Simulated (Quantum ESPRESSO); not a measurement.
# Simulated XPS, UPS and emission spectra of MnO2, part 25 of 28

What would valence photoemission of MnO2 look like, and what sets its shape?

Quantum ESPRESSO 7.5; DFT, PBE, plane waves, ultrasoft GBRV pseudopotentials, scalar-relativistic (the session's first sound run).

So far, absolute magnetization (μB): step 2 (the base run: self-consistent run) 6.19; step 10 (PBE+U ultrasoft GBRV, other starting moments) 6.43; step 12 (PBEsol ultrasoft GBRV, potentials gbrv-PBEsol-1.5) 6.19; step 20 (PBE+U ultrasoft GBRV) 8.26; step 24 (other settings: self-consistent run: diagonalization = "cg") 6.19.

## 26. Projected DOS and spectra: diagonalization = "cg"

Level of this step: DFT, PBE, plane waves, ultrasoft GBRV pseudopotentials, scalar-relativistic; changed: diagonalization = "cg" (Quantum ESPRESSO).

projwfc.x splits the states by atom and shell, which the spectra need, since each shell has its own cross section.

projwfc.in

```
&projwfc
  prefix = 'pes'
  outdir = './tmp'
  filpdos = 'pes'
  ngauss = 0
  degauss = 0.00735
  DeltaE = 0.05
  Emin = -25.12
  Emax = 22.88
/
```

Command:

```sh
$ OMP_NUM_THREADS=1 mpirun -n 4 projwfc.x -nk 4 -in projwfc.in > projwfc.out
```

The program printed:

```text
[banner, memory and clock lines left out]
Program PROJWFC v.7.5 starts

          URL

     ./tmp/pes.save/

     IMPORTANT: XC functional enforced from input :
     Exchange-correlation= PBE
                           (   1   4   3   4   0   0   0)
     Any further DFT definition will be discarded
     Please, verify this is what you really want

     G-vector sticks info

     Check: negative core charge=   -0.000050

     Gaussian broadening (read from input): ngauss,degauss=   0    0.007350

     Calling projwave ....

  Problem Sizes
  natomwfc =           42
  nbnd     =           45
  nkstot   =          240
  npwx     =         1628
  nkb      =           88

     Atomic states used for projection
     (read from pseudopotential files):

     state #   1: atom   1 (Mn ), wfc  1 (l=0 m= 1)
     state #   2: atom   1 (Mn ), wfc  2 (l=1 m= 1)
     state #   3: atom   1 (Mn ), wfc  2 (l=1 m= 2)
     state #   4: atom   1 (Mn ), wfc  2 (l=1 m= 3)
     state #   5: atom   1 (Mn ), wfc  3 (l=0 m= 1)
     state #   6: atom   1 (Mn ), wfc  4 (l=2 m= 1)
     state #   7: atom   1 (Mn ), wfc  4 (l=2 m= 2)
     state #   8: atom   1 (Mn ), wfc  4 (l=2 m= 3)
     state #   9: atom   1 (Mn ), wfc  4 (l=2 m= 4)
     state #  10: atom   1 (Mn ), wfc  4 (l=2 m= 5)
     state #  11: atom   1 (Mn ), wfc  5 (l=1 m= 1)
     state #  12: atom   1 (Mn ), wfc  5 (l=1 m= 2)
     state #  13: atom   1 (Mn ), wfc  5 (l=1 m= 3)
     state #  14: atom   2 (Mn ), wfc  1 (l=0 m= 1)
     state #  15: atom   2 (Mn ), wfc  2 (l=1 m= 1)
     state #  16: atom   2 (Mn ), wfc  2 (l=1 m= 2)
     state #  17: atom   2 (Mn ), wfc  2 (l=1 m= 3)
     state #  18: atom   2 (Mn ), wfc  3 (l=0 m= 1)
     state #  19: atom   2 (Mn ), wfc  4 (l=2 m= 1)
     state #  20: atom   2 (Mn ), wfc  4 (l=2 m= 2)
     state #  21: atom   2 (Mn ), wfc  4 (l=2 m= 3)
     state #  22: atom   2 (Mn ), wfc  4 (l=2 m= 4)
     state #  23: atom   2 (Mn ), wfc  4 (l=2 m= 5)
     state #  24: atom   2 (Mn ), wfc  5 (l=1 m= 1)
     state #  25: atom   2 (Mn ), wfc  5 (l=1 m= 2)
     state #  26: atom   2 (Mn ), wfc  5 (l=1 m= 3)
     state #  27: atom   3 (O  ), wfc  1 (l=0 m= 1)
     state #  28: atom   3 (O  ), wfc  2 (l=1 m= 1)
     state #  29: atom   3 (O  ), wfc  2 (l=1 m= 2)
     state #  30: atom   3 (O  ), wfc  2 (l=1 m= 3)
     state #  31: atom   4 (O  ), wfc  1 (l=0 m= 1)
     state #  32: atom   4 (O  ), wfc  2 (l=1 m= 1)
     state #  33: atom   4 (O  ), wfc  2 (l=1 m= 2)
     state #  34: atom   4 (O  ), wfc  2 (l=1 m= 3)
     state #  35: atom   5 (O  ), wfc  1 (l=0 m= 1)
     state #  36: atom   5 (O  ), wfc  2 (l=1 m= 1)
     state #  37: atom   5 (O  ), wfc  2 (l=1 m= 2)
     state #  38: atom   5 (O  ), wfc  2 (l=1 m= 3)
     state #  39: atom   6 (O  ), wfc  1 (l=0 m= 1)
     state #  40: atom   6 (O  ), wfc  2 (l=1 m= 1)
     state #  41: atom   6 (O  ), wfc  2 (l=1 m= 2)
     state #  42: atom   6 (O  ), wfc  2 (l=1 m= 3)

 k =   0.0000000000  0.0000000000  0.0000000000
==== e(   1) =   -71.19575 eV ====
     psi = 0.494*[#   1]+0.494*[#  14]+0.004*[#   5]+0.004*[#  18]
    |psi|^2 = 1.000
==== e(   2) =   -71.19306 eV ====
     psi = 0.485*[#   1]+0.485*[#  14]+0.003*[#  29]+0.003*[#  30]+0.003*[#  33]
          +0.003*[#  34]+0.003*[#  37]+0.003*[#  38]+0.003*[#  41]+0.003*[#  42]
          +0.003*[#   5]+0.003*[#  18]
    |psi|^2 = 1.000
==== e(   3) =   -39.93430 eV ====
     psi = 0.491*[#   2]+0.491*[#  15]+0.005*[#  11]+0.005*[#  24]+0.002*[#  28]
          +0.002*[#  32]+0.002*[#  36]+0.002*[#  40]
    |psi|^2 = 1.000
==== e(   4) =   -39.92558 eV ====
     psi = 0.489*[#   2]+0.489*[#  15]+0.009*[#  11]+0.009*[#  24]
    |psi|^2 = 1.000
==== e(   5) =   -39.87618 eV ====
     psi = 0.248*[#   3]+0.248*[#   4]+0.248*[#  16]+0.248*[#  17]+0.001*[#  27]
          +0.001*[#  31]+0.001*[#  35]+0.001*[#  39]
    |psi|^2 = 1.000
==== e(   6) =   -39.87618 eV ====
     psi = 0.248*[#   3]+0.248*[#   4]+0.248*[#  16]+0.248*[#  17]+0.001*[#  27]
          +0.001*[#  31]+0.001*[#  35]+0.001*[#  39]
    |psi|^2 = 1.000
==== e(   7) =   -39.79127 eV ====
     psi = 0.247*[#   3]+0.247*[#   4]+0.247*[#  16]+0.247*[#  17]+0.001*[#  12]
          +0.001*[#  13]+0.001*[#  25]+0.001*[#  26]
    |psi|^2 = 1.000
==== e(   8) =   -39.79127 eV ====
     psi = 0.247*[#   3]+0.247*[#   4]+0.247*[#  16]+0.247*[#  17]+0.001*[#  12]
          +0.001*[#  13]+0.001*[#  25]+0.001*[#  26]
    |psi|^2 = 1.000
==== e(   9) =    -9.19906 eV ====
     psi = 0.189*[#   5]+0.189*[#  18]+0.152*[#  27]+0.152*[#  31]+0.152*[#  35]
          +0.152*[#  39]+0.005*[#   1]+0.005*[#  14]+0.001*[#   6]+0.001*[#  19]

    |psi|^2 = 0.998
==== e(  10) =    -7.34323 eV ====
     psi = 0.207*[#  27]+0.207*[#  31]+0.207*[#  35]+0.207*[#  39]+0.035*[#  10]
          +0.035*[#  23]+0.029*[#   6]+0.029*[#  19]+0.017*[#   5]+0.017*[#  18]
          +0.001*[#  29]+0.001*[#  30]+0.001*[#  33]+0.001*[#  34]+0.001*[#  37]
          +0.001*[#  38]+0.001*[#  41]+0.001*[#  42]
    |psi|^2 = 1.000
==== e(  11) =    -6.92495 eV ====
     psi = 0.200*[#  27]+0.200*[#  31]+0.200*[#  35]+0.200*[#  39]+0.048*[#  12]
          +0.048*[#  13]+0.048*[#  25]+0.048*[#  26]+0.001*[#   3]+0.001*[#   4]
          +0.001*[#  16]+0.001*[#  17]
    |psi|^2 = 0.999
==== e(  12) =    -6.92495 eV ====
     psi = 0.200*[#  27]+0.200*[#  31]+0.200*[#  35]+0.200*[#  39]+0.048*[#  12]
          +0.048*[#  13]+0.048*[#  25]+0.048*[#  26]+0.001*[#   3]+0.001*[#   4]
          +0.001*[#  16]+0.001*[#  17]
    |psi|^2 = 0.999
==== e(  13) =     2.76198 eV ====
     psi = 0.079*[#  29]+0.079*[#  30]+0.079*[#  33]+0.079*[#  34]+0.079*[#  37]
          +0.079*[#  38]+0.079*[#  41]+0.079*[#  42]+0.077*[#  10]+0.077*[#  23]
          +0.048*[#   5]+0.048*[#  18]+0.047*[#   6]+0.047*[#  19]+0.005*[#   1]
          +0.005*[#  14]+0.003*[#  27]+0.003*[#  31]+0.003*[#  35]+0.003*[#  39]

    |psi|^2 = 0.999
==== e(  14) =     3.41357 eV ====
     psi = 0.218*[#   6]+0.218*[#  19]+0.059*[#  29]+0.059*[#  30]+0.059*[#  33]
          +0.059*[#  34]+0.059*[#  37]+0.059*[#  38]+0.059*[#  41]+0.059*[#  42]
          +0.045*[#  10]+0.045*[#  23]
    |psi|^2 = 1.000
==== e(  15) =     4.07187 eV ====
     psi = 0.200*[#   9]+0.200*[#  22]+0.075*[#  29]+0.075*[#  30]+0.075*[#  33]
          +0.075*[#  34]+0.075*[#  37]+0.075*[#  38]+0.075*[#  41]+0.075*[#  42]

    |psi|^2 = 0.999
==== e(  16) =     4.91163 eV ====
     psi = 0.133*[#   7]+0.133*[#   8]+0.133*[#  20]+0.133*[#  21]+0.117*[#  28]
          +0.117*[#  32]+0.117*[#  36]+0.117*[#  40]
    |psi|^2 = 1.000
[...]
psi = 0.133*[#   7]+0.133*[#   8]+0.133*[#  20]+0.133*[#  21]+0.117*[#  28]
          +0.117*[#  32]+0.117*[#  36]+0.117*[#  40]
[...]
+0.001*[#  37]+0.001*[#  38]+0.001*[#  41]+0.001*[#  42]
[...]
+0.001*[#  37]+0.001*[#  38]+0.001*[#  41]+0.001*[#  42]
[...]
+0.001*[#  40]
[...]
+0.003*[#  36]+0.003*[#  40]+0.001*[#   1]+0.001*[#  14]
[...]
psi = 0.007*[#   9]+0.007*[#  22]
[...]
+0.001*[#  10]+0.001*[#  23]
[...]
+0.002*[#  36]+0.002*[#  40]
[...]
+0.002*[#  17]
[...]
+0.002*[#  17]
[...]
k =   0.0000000000  0.0000000000  0.2187012083
[...]
psi = 0.479*[#   1]+0.479*[#  14]+0.019*[#  11]+0.019*[#  24]
[...]
+0.002*[#  41]+0.002*[#  42]+0.001*[#  11]+0.001*[#  24]
[...]
+0.002*[#  24]
[...]
psi = 0.248*[#   3]+0.248*[#   4]+0.248*[#  16]+0.248*[#  17]
[...]
psi = 0.248*[#   3]+0.248*[#   4]+0.248*[#  16]+0.248*[#  17]
[...]
psi = 0.247*[#   3]+0.247*[#   4]+0.247*[#  16]+0.247*[#  17]
[...]
psi = 0.247*[#   3]+0.247*[#   4]+0.247*[#  16]+0.247*[#  17]
[...]
+0.002*[#  27]+0.002*[#  31]+0.002*[#  35]+0.002*[#  39]
[...]
+0.002*[#  27]+0.002*[#  31]+0.002*[#  35]+0.002*[#  39]
[...]
+0.002*[#  27]+0.002*[#  31]+0.002*[#  35]+0.002*[#  39]
[...]
psi = 0.496*[#   9]+0.496*[#  22]
[...]
+0.004*[#  27]+0.004*[#  31]+0.004*[#  35]+0.004*[#  39]
[...]
+0.004*[#  41]+0.004*[#  42]+0.002*[#  11]+0.002*[#  24]
[...]
+0.002*[#  11]+0.002*[#  24]+0.001*[#   5]+0.001*[#  18]
[...]
+0.004*[#  12]+0.004*[#  13]+0.004*[#  25]+0.004*[#  26]
[...]
psi = 0.006*[#   9]+0.006*[#  22]
[...]
k =   0.0000000000  0.0000000000  0.3280518124
[...]
psi = 0.473*[#   1]+0.473*[#  14]+0.024*[#  11]+0.024*[#  24]
[...]
psi = 0.495*[#   2]+0.495*[#  15]+0.002*[#   5]+0.002*[#  18]
[...]
psi = 0.248*[#   3]+0.248*[#   4]+0.248*[#  16]+0.248*[#  17]
[...]
psi = 0.248*[#   3]+0.248*[#   4]+0.248*[#  16]+0.248*[#  17]
[...]
psi = 0.497*[#   9]+0.497*[#  22]
[...]
psi = 0.005*[#   9]+0.005*[#  22]
[...]
k =   0.0000000000  0.0000000000  0.4374024166
[...]
psi = 0.004*[#   9]+0.004*[#  22]
[...]
k =   0.0000000000  0.0000000000  0.5467530207
[...]
psi = 0.247*[#   3]+0.247*[#   4]+0.247*[#  16]+0.247*[#  17]
[...]
psi = 0.002*[#   9]+0.002*[#  22]
[...]
k =   0.0000000000  0.0000000000  0.6561036249
[...]
psi = 0.493*[#   2]+0.493*[#  15]+0.002*[#  11]+0.002*[#  24]
[...]
psi = 0.248*[#   3]+0.248*[#   4]+0.248*[#  16]+0.248*[#  17]
[...]
psi = 0.248*[#   3]+0.248*[#   4]+0.248*[#  16]+0.248*[#  17]
[...]
psi = 0.001*[#   9]+0.001*[#  22]
[...]
k =   0.0000000000  0.0000000000 -0.7654542290
[...]
psi = 0.493*[#   2]+0.493*[#  15]+0.001*[#  11]+0.001*[#  24]
[...]
psi = 0.493*[#   2]+0.493*[#  15]+0.001*[#  11]+0.001*[#  24]
[...]
psi = 0.248*[#   3]+0.248*[#   4]+0.248*[#  16]+0.248*[#  17]
[...]
psi = 0.248*[#   3]+0.248*[#   4]+0.248*[#  16]+0.248*[#  17]
[...]
+0.004*[#   6]+0.004*[#  19]+0.
[... cut ...]
[...]
+0.003*[#  36]+0.003*[#  40]
[...]
+0.003*[#  36]+0.003*[#  40]
[...]
+0.001*[#   1]+0.001*[#  14]
[...]
+0.001*[#   1]+0.001*[#  14]
[...]
+0.001*[#  31]+0.001*[#  35]+0.001*[#  39]
[...]
+0.001*[#  31]+0.001*[#  35]+0.001*[#  39]
[...]
k =  -0.5000000000 -0.5000000000  0.2187012083
[...]
+0.001*[#  41]+0.001*[#  42]
[...]
+0.001*[#  41]+0.001*[#  42]
[...]
+0.001*[#  32]+0.001*[#  36]+0.001*[#  40]
[...]
+0.001*[#  32]+0.001*[#  36]+0.001*[#  40]
[...]
+0.002*[#  13]+0.002*[#  25]+0.002*[#  26]
[...]
+0.002*[#  13]+0.002*[#  25]+0.002*[#  26]
[...]
+0.001*[#  13]+0.001*[#  25]+0.001*[#  26]
[...]
+0.001*[#  13]+0.001*[#  25]+0.001*[#  26]
[...]
+0.001*[#  41]+0.001*[#  42]
[...]
+0.001*[#  41]+0.001*[#  42]
[...]
+0.002*[#  17]
[...]
+0.003*[#  40]
[...]
+0.003*[#  40]
[...]
+0.001*[#  15]
[...]
+0.001*[#  15]
[...]
+0.001*[#  37]+0.001*[#  38]+0.001*[#  41]+0.001*[#  42]
[...]
+0.001*[#  37]+0.001*[#  38]+0.001*[#  41]+0.001*[#  42]
[...]
+0.002*[#  26]
[...]
+0.002*[#  26]
[...]
+0.007*[#   5]+0.007*[#  18]+0.001*[#  11]+0.001*[#  24]
[...]
psi = 0.170*[#  10]+0.170*[#  23]+0.163*[#   6]+0.163*[#  19]+0.025*[#  29]
[...]
+0.007*[#   5]+0.007*[#  18]+0.001*[#  11]+0.001*[#  24]
    |psi|^2 = 0.994
==== e(  33) =    14.68830 eV ====
     psi = 0.149*[#   7]+0.149*[#   8]+0.149*[#  20]+0.149*[#  21]+0.083*[#  28]
[...]
+0.001*[#  12]+0.001*[#  13]+0.001*[#  25]+0.001*[#  26]
    |psi|^2 = 0.991
==== e(  34) =    14.68830 eV ====
     psi = 0.149*[#   7]+0.149*[#   8]+0.149*[#  20]+0.149*[#  21]+0.083*[#  28]
[...]
+0.001*[#  12]+0.001*[#  13]+0.001*[#  25]+0.001*[#  26]
    |psi|^2 = 0.991
==== e(  35) =    22.83500 eV ====
     psi = 0.150*[#  12]+0.150*[#  13]+0.150*[#  25]+0.150*[#  26]+0.039*[#  27]
[...]
|psi|^2 = 0.934
==== e(  36) =    22.83500 eV ====
     psi = 0.150*[#  12]+0.150*[#  13]+0.150*[#  25]+0.150*[#  26]+0.039*[#  27]
[...]
|psi|^2 = 0.934
==== e(  37) =    24.10706 eV ====
     psi = 0.293*[#   5]+0.293*[#  18]+0.049*[#  11]+0.049*[#  24]+0.033*[#  27]
          +0.033*[#  31]+0.033*[#  35]+0.033*[#  39]+0.013*[#  29]+0.013*[#  30]
          +0.013*[#  33]+0.013*[#  34]+0.013*[#  37]+0.013*[#  38]+0.013*[#  41]
          +0.013*[#  42]+0.002*[#  28]+0.002*[#  32]+0.002*[#  36]+0.002*[#  40]
          +0.002*[#   6]+0.002*[#  19]+0.002*[#  10]+0.002*[#  23]
    |psi|^2 = 0.940
==== e(  38) =    24.10706 eV ====
     psi = 0.293*[#   5]+0.293*[#  18]+0.049*[#  11]+0.049*[#  24]+0.033*[#  27]
          +0.033*[#  31]+0.033*[#  35]+0.033*[#  39]+0.013*[#  29]+0.013*[#  30]
          +0.013*[#  33]+0.013*[#  34]+0.013*[#  37]+0.013*[#  38]+0.013*[#  41]
          +0.013*[#  42]+0.002*[#  28]+0.002*[#  32]+0.002*[#  36]+0.002*[#  40]
          +0.002*[#   6]+0.002*[#  19]+0.002*[#  10]+0.002*[#  23]
    |psi|^2 = 0.940
==== e(  39) =    26.27317 eV ====
     psi = 0.012*[#  12]+0.012*[#  13]+0.012*[#  25]+0.012*[#  26]+0.002*[#  28]
          +0.002*[#  32]+0.002*[#  36]+0.002*[#  40]+0.001*[#  27]+0.001*[#  31]
          +0.001*[#  35]+0.001*[#  39]+0.001*[#   7]+0.001*[#   8]+0.001*[#  20]
          +0.001*[#  21]
    |psi|^2 = 0.070
==== e(  40) =    26.27317 eV ====
     psi = 0.012*[
```

Run time: 3.9 s. Hardware: 4 MPI ranks of Arm Neoverse V2, shared host.

This step gave:

| Item | Value |
| --- | --- |
| share of occupied states in no projected shell | 0.0018 of the occupied states in the window |
| DOS at the Fermi level | 0.539 states/eV/cell |

Maxima picked by a test of local sharpness, so broad peaks and shoulders can be missing; peaks within 0.45 eV of a curve's cut are left out. Valence peaks, by row:

```
photon energy (eV)  binding energy (eV)  height (% of the maximum within 13 eV)  main shell  its share (%)
              21.2                6.248                                   85.36        O 2p          90.38
              21.2                3.998                                     100        O 2p          91.65
              21.2                2.598                                   69.99        O 2p          86.31
              21.2                1.548                                      94        O 2p          90.54
              21.2               0.4976                                   48.49        O 2p          86.78
                60                   18                                   45.46        O 2s          88.29
                60                6.198                                   88.08        O 2p          67.22
                60                3.948                                     100        O 2p          70.28
                60                2.598                                   80.53        O 2p           57.7
                60                1.548                                   97.29        O 2p           67.3
                60               0.4476                                   55.63        O 2p          57.87
               100                   18                                   69.79        O 2s          88.57
               100                6.148                                   90.09        O 2p          51.15
               100                3.948                                     100        O 2p          54.91
               100                2.598                                   87.95       Mn 3d          58.14
               100                1.998                                   96.32       Mn 3d          60.88
               100                1.598                                   99.69        O 2p          50.77
               100               0.4476                                   60.68       Mn 3d          58.12
              1487                   18                                   734.2        O 2s          97.04
              1487                6.198                                   90.34       Mn 3d          60.05
              1487                5.448                                   79.02       Mn 3d          58.85
              1487                3.948                                   96.25       Mn 3d           57.7
              1487                2.598                                   87.89       Mn 3d          73.43
              1487                2.048                                     100       Mn 3d          75.65
              1487               0.4476                                   58.72       Mn 3d          75.81
              9252                   18                                    1708        O 2s          97.21
              9252                6.448                                     100       Mn 4s          67.37
              9252                5.448                                   70.82       Mn 4s          49.57
              9252                4.298                                   78.72       Mn 4s          44.38
              9252                2.698                                   42.03       Mn 4s           30.7
              9252                1.748                                   49.26        O 2s          37.16
              9252               0.4976                                   19.55       Mn 3d          40.91
```

Spectra as before, but with a recipe of its own (widths, and in some runs the light), which changes peak heights and what is resolved: Gaussian 0.35 eV, Lorentzian 0.05 eV plus 0.03 times the binding energy, linear light, analyser at 10°, Fermi edge at 300 K; some photon energies differ too.

Side by side:

```
                               quantity  this run  base run  difference
DOS at the Fermi level (states/eV/cell)     0.539    0.5387      3.0e-4
```

(Part 25 of 28 ends here.)

[Logs are printed without paths, hosts, clocks, repeated set-up lines and the standing remarks that a program may print on its own settings, such as how far it seeks lower states.]

[Hosts, paths, dates, database ids (printed as entryN), source tags and the programs' standing remarks are cut or masked in the printed files.]

[Maps of the electrostatic potential energy from the unnamed code leave out the sawtooth potential of an applied field or a dipole correction, so their vacuum need not be flat; work functions include it.]

[Peak lists hold at most the 14 tallest peaks of each spectrum; further lines can be left out.]
